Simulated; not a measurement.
# ScB (built on the sites of a database entry of LaIn): phonon inputs changed

Which inputs matter for the phonons of ScB (built on the sites of a database entry of LaIn), and which break the run?

Calculated with an electronic-structure code; DFT PBEsol, scalar-relativistic, plane waves, PAW.

Report form: the programs' logs are mostly left out.

The structure was built from a prototype and need not be the compound's stable phase.

## (1) Starting point

It takes space group Pm-3m (No. 221, cubic). The conventional cell has a = 2.934 Å, b = 2.934 Å, c = 2.934 Å, α = 90.00°, β = 90.00°, γ = 90.00°. Sc has 8 B at 2.54 Å nearest. Nearest to B lie 8 Sc at 2.54 Å. Farther neighbours are not listed.

## (2) Modes at Γ

The cell comes from relaxations at this level that are not shown. The zone centre comes first: it holds the modes that light can see, as far as symmetry allows. No field response is asked, since the mesh shows no gap.

input.yaml reads:

```yaml
crystal:
  lattice:
    - [2.9344102487, 0.0, 0.0]
    - [0.0, 2.9344102487, 0.0]
    - [0.0, 0.0, 2.9344102487]
  atoms:
    - { symbol: Sc, position: [0.5, 0.5, 0.5] }
    - { symbol: B, position: [0.0, 0.0, 0.0] }
kpoints:
  mp_grid: { grid: [12, 12, 12] }
hamiltonian:
  xc: pbesol
scf:
  occupations: { method: methfessel_paxton, width: 0.15 }
output:
  eigenvalues: true
phonons:
  method: dfpt
```

The run is started by

```bash
> dft run input.yaml --threads 4 --pin off --max-ram 7168MiB --backend cpu --events-out ev --progress --plain --runs-dir out
```

Elapsed: 3.1 s, on 4 threads of Arm Neoverse V2, shared host; peak memory 0.47 GiB; 11 s of CPU time.

This step gave:

* volume per atom: 12.63 Å³
* gap on the k-mesh: 0 eV
* sum-rule residual before enforcement: 1.50e-5 eV/Å²
* point group: m-3m
* highest optical mode at the zone centre (no LO-TO term): 349.4 cm⁻¹
* lowest optical zone-centre mode: 349.4 cm⁻¹

Patterns of degenerate modes are one choice out of their space. The modes at Γ (shares of kinetic energy by element, %):

| mode | frequency (cm⁻¹) | symmetry | Sc % | B % |
| --- | --- | --- | --- | --- |
| 1 | 0.0 | acoustic | 81 | 19 |
| 2 | 0.0 | acoustic | 81 | 19 |
| 3 | 0.0 | acoustic | 81 | 19 |
| 4 | 349.4 | T1u | 19 | 81 |
| 5 | 349.4 | T1u | 19 | 81 |
| 6 | 349.4 | T1u | 19 | 81 |

Displacements in mode 6 (349.4 cm⁻¹), the largest set to 1:
```
Sc1  0.00  0.00 -0.24
B2   0.00  0.00  1.00
```

Before it was imposed, the acoustic sum rule was missed by 1.5e-5 eV/Å². Small misses are needed for a sound result but don't prove that mesh and cutoff are converged. The lowest optical mode is real, 349 cm⁻¹.

## (3) The dispersion

Stability and thermal properties need the whole zone. Linear response on a 4×4×4 q mesh gives force constants as far as a supercell of that size would.

Changes to input.yaml since step 2:

```diff
@@ -18 +18,8 @@
   method: dfpt
+  qmesh: [4, 4, 4]
+  temperatures: { t_max: 1000, t_step: 50 }
+  qpath:
+    path:
+      - [[0.0, 0.0, 0.0], [0.0, 0.5, 0.0], [0.5, 0.5, 0.0], [0.0, 0.0, 0.0], [0.5, 0.5, 0.5], [0.0, 0.5, 0.0]]
+      - [[0.5, 0.5, 0.5], [0.5, 0.5, 0.0]]
+    npoints: 10
```

Elapsed: 81 s, on 4 threads; peak memory 0.99 GiB; 5.2 min of CPU time.

This step gave:

```yaml
sum_rule_residual_before_enforcement: 1.62e-5 eV/Å²
lowest_frequency_on_the_path: 0 cm⁻¹
highest_frequency_on_the_path_or_at_a_solved_wavevector: 515.7 cm⁻¹
mean_frequency: 300.9 cm⁻¹
debye_temperature_second_moment: 614 K
logarithmic_mean_frequency: 264.7 cm⁻¹
lowest_mode_on_the_q_mesh_acoustic_modes_at_gamma_apart: 80.15 cm⁻¹
zero_point_energy_per_atom: 55.95 meV
heat_capacity_at_300_k: 20.60 J/(mol atoms K)
vibrational_entropy_at_300_k: 21.37 J/(mol atoms K)
```

Frequencies (cm⁻¹) solved at each irreducible wavevector; negative means imaginary. Frequencies by wavevector, by row:

| q in reciprocal lattice units | star | mode 1 | mode 2 | mode 3 | mode 4 | mode 5 | mode 6 |
| --- | --- | --- | --- | --- | --- | --- | --- |
| 0 0 0 | 1 | 0 | 0 | 0 | 349.4 | 349.4 | 349.4 |
| 0 0 0.25 | 6 | 126 | 126 | 200.1 | 341.7 | 341.7 | 418.6 |
| 0 0 -0.5 | 3 | 169 | 169 | 339.9 | 341.1 | 341.1 | 444 |
| 0 0.25 0.25 | 12 | 90.5 | 131 | 253.8 | 349.3 | 420.6 | 435.8 |
| 0 0.25 -0.5 | 12 | 125.5 | 163.2 | 225.8 | 358.1 | 454.8 | 481.4 |
| 0 -0.5 -0.5 | 3 | 80.2 | 138 | 138 | 382.2 | 515.7 | 515.7 |
| 0.25 0.25 0.25 | 8 | 167.8 | 167.8 | 201.9 | 407.1 | 407.1 | 471.7 |
| 0.25 0.25 -0.5 | 12 | 100.1 | 242.1 | 242.1 | 347.5 | 483 | 495.1 |
| 0.25 -0.5 -0.5 | 6 | 222.3 | 222.3 | 230.9 | 414.2 | 498.2 | 498.2 |
| -0.5 -0.5 -0.5 | 1 | 303.3 | 303.3 | 303.3 | 481 | 481 | 481 |

Symmetry leaves 10 wavevectors to solve. The lowest mode among them, the acoustic zeros apart, lies at q = (0, -0.5, -0.5) and is real, 80.2 cm⁻¹.

## (4) Test: field response on

The change under test: field response on. The response to a static field needs a gap. Against the base run the input also has no q mesh and a cap on SCF iterations.

input.yaml, the sections that differ from step 3:

```yaml
scf:
  occupations: { method: methfessel_paxton, width: 0.15 }
  max_iter: 60
phonons:
  method: dfpt
  dielectric: true
  rigid_motions: translations
# crystal, kpoints, hamiltonian, output: as in step 3
```

The job ended after 0.92 s (4 threads; peak memory 0.34 GiB).

The run ended with an error after its SCF cycle had converged; no result of it is taken.

The fault put into the input: a field response asked of a metal.

## (5) Test: Gaussian smearing 0.3 eV

The change under test: Gaussian smearing 0.3 eV. Smearing changes how the states near the Fermi level or the gap screen a displacement. Against the base run the input also has a 2×2×2 q mesh.

input.yaml, the sections that differ from step 4:

```yaml
scf:
  occupations: { method: gaussian, width: 0.3 }
phonons:
  method: dfpt
  qmesh: [2, 2, 2]
  temperatures: { t_max: 1000, t_step: 50 }
  qpath:
    path:
      - [[0.0, 0.0, 0.0], [0.0, 0.5, 0.0], [0.5, 0.5, 0.0], [0.0, 0.0, 0.0], [0.5, 0.5, 0.5], [0.0, 0.5, 0.0]]
      - [[0.5, 0.5, 0.5], [0.5, 0.5, 0.0]]
    npoints: 10
# crystal, kpoints, hamiltonian, output: as in step 4
```

Wall time 16 s (4 threads); peak memory 0.58 GiB.

Numbers from this step:

```yaml
sum_rule_residual_before_enforcement: 1.44e-5 eV/Å²
highest_frequency_on_the_path_or_at_a_solved_wavevector: 514.7 cm⁻¹
mean_frequency: 302.2 cm⁻¹
highest_optical_mode_at_the_zone_centre_no_lo_to_term: 350.9 cm⁻¹
lowest_optical_zone_centre_mode: 350.9 cm⁻¹
lowest_mode_on_the_q_mesh_acoustic_modes_at_gamma_apart: 79.73 cm⁻¹
```

Frequencies (cm⁻¹) solved at each irreducible wavevector; negative means imaginary. Frequencies by wavevector, by row:

| q in reciprocal lattice units | star | mode 1 | mode 2 | mode 3 | mode 4 | mode 5 | mode 6 |
| --- | --- | --- | --- | --- | --- | --- | --- |
| 0 0 0 | 1 | 0 | 0 | 0 | 350.9 | 350.9 | 350.9 |
| 0 0 -0.5 | 3 | 168.6 | 168.6 | 335.4 | 339.8 | 339.8 | 442 |
| 0 -0.5 -0.5 | 3 | 79.7 | 138.5 | 138.5 | 382.2 | 514.7 | 514.7 |
| -0.5 -0.5 -0.5 | 1 | 303.7 | 303.7 | 303.7 | 467.9 | 467.9 | 467.9 |

Patterns of degenerate modes are one choice out of their space. The modes at Γ (shares of kinetic energy by element, %):

| mode | frequency (cm⁻¹) | symmetry | Sc % | B % |
| --- | --- | --- | --- | --- |
| 1 | 0.0 | acoustic | 81 | 19 |
| 2 | 0.0 | acoustic | 81 | 19 |
| 3 | 0.0 | acoustic | 81 | 19 |
| 4 | 350.9 | T1u | 19 | 81 |
| 5 | 350.9 | T1u | 19 | 81 |
| 6 | 350.9 | T1u | 19 | 81 |

With Gaussian smearing 0.3 eV the modes at Γ move by up to 1.6 cm⁻¹.

## (6) Test: first element's mass doubled

The change under test: first element's mass doubled. Force constants stay, and frequencies scale with the masses. Against the base run the input also has a 2×2×2 q mesh.

Changes to input.yaml since step 5:

```diff
@@ -13,3 +13,3 @@
 scf:
-  occupations: { method: gaussian, width: 0.3 }
+  occupations: { method: methfessel_paxton, width: 0.15 }
 output:
@@ -25 +25,2 @@
     npoints: 10
+  masses: [{ species: Sc, mass: 89.912 }]
```

It took 15 s on 4 threads; peak memory 0.57 GiB; 56 s of CPU time.

This step gave:

```
sum-rule residual before enforcement                       : 1.62e-5 eV/Å²
highest frequency on the path or at a solved wavevector    : 481.0 cm⁻¹
mean frequency                                             : 271.8 cm⁻¹
highest optical mode at the zone centre (no LO-TO term)    : 332.0 cm⁻¹
lowest optical zone-centre mode                            : 332.0 cm⁻¹
lowest mode on the q mesh (acoustic modes at Γ apart)      : 56.67 cm⁻¹
edges of the widest gap between branches, on path and mesh : 240.3, 332 cm⁻¹
```

Frequencies (cm⁻¹) solved at each irreducible wavevector; negative means imaginary. Frequencies by wavevector, by row:

| q in reciprocal lattice units | star | mode 1 | mode 2 | mode 3 | mode 4 | mode 5 | mode 6 |
| --- | --- | --- | --- | --- | --- | --- | --- |
| 0 0 0 | 1 | 0 | 0 | 0 | 332 | 332 | 332 |
| 0 0 -0.5 | 3 | 119.5 | 119.5 | 240.3 | 341.1 | 341.1 | 444 |
| 0 -0.5 -0.5 | 3 | 56.7 | 106.3 | 106.3 | 382.2 | 473.6 | 473.6 |
| -0.5 -0.5 -0.5 | 1 | 214.5 | 214.5 | 214.5 | 481 | 481 | 481 |

With first element's mass doubled the modes at Γ move by up to 17.4 cm⁻¹.

## (7) Outcome

- highest optical mode at the zone centre (no LO-TO term), base: 349 cm⁻¹
- lowest optical zone-centre mode, base: 349 cm⁻¹
- highest optical mode at the zone centre (no LO-TO term), Gaussian smearing 0.3 eV: 351 cm⁻¹
- lowest optical zone-centre mode, Gaussian smearing 0.3 eV: 351 cm⁻¹
- highest optical mode at the zone centre (no LO-TO term), first element's mass doubled: 332 cm⁻¹
- lowest optical zone-centre mode, first element's mass doubled: 332 cm⁻¹

**Reading.** Of the tests that ran, the largest move (17.4 cm⁻¹) comes with first element's mass doubled. With field response on the run ended with an error: a field response asked of a metal. With Gaussian smearing 0.3 eV the modes at Γ move by up to 1.6 cm⁻¹. With first element's mass doubled the modes at Γ move by up to 17.4 cm⁻¹. With no gap, or one that is small against the smearing, the frequencies hang on the k mesh and the smearing, most of all near Kohn anomalies. The starting cell was built on a prototype and not taken from a measurement, so the phase need not exist. These are harmonic frequencies at zero temperature: anharmonic shifts, linewidths and thermal expansion are left out.

[Logs are printed without paths, hosts, clocks, repeated set-up lines and the standing remarks that a program may print on its own settings, such as how far it seeks lower states.]

[Hosts, paths, dates, database ids (printed as entryN), source tags and the programs' standing remarks are cut or masked in the printed files.]
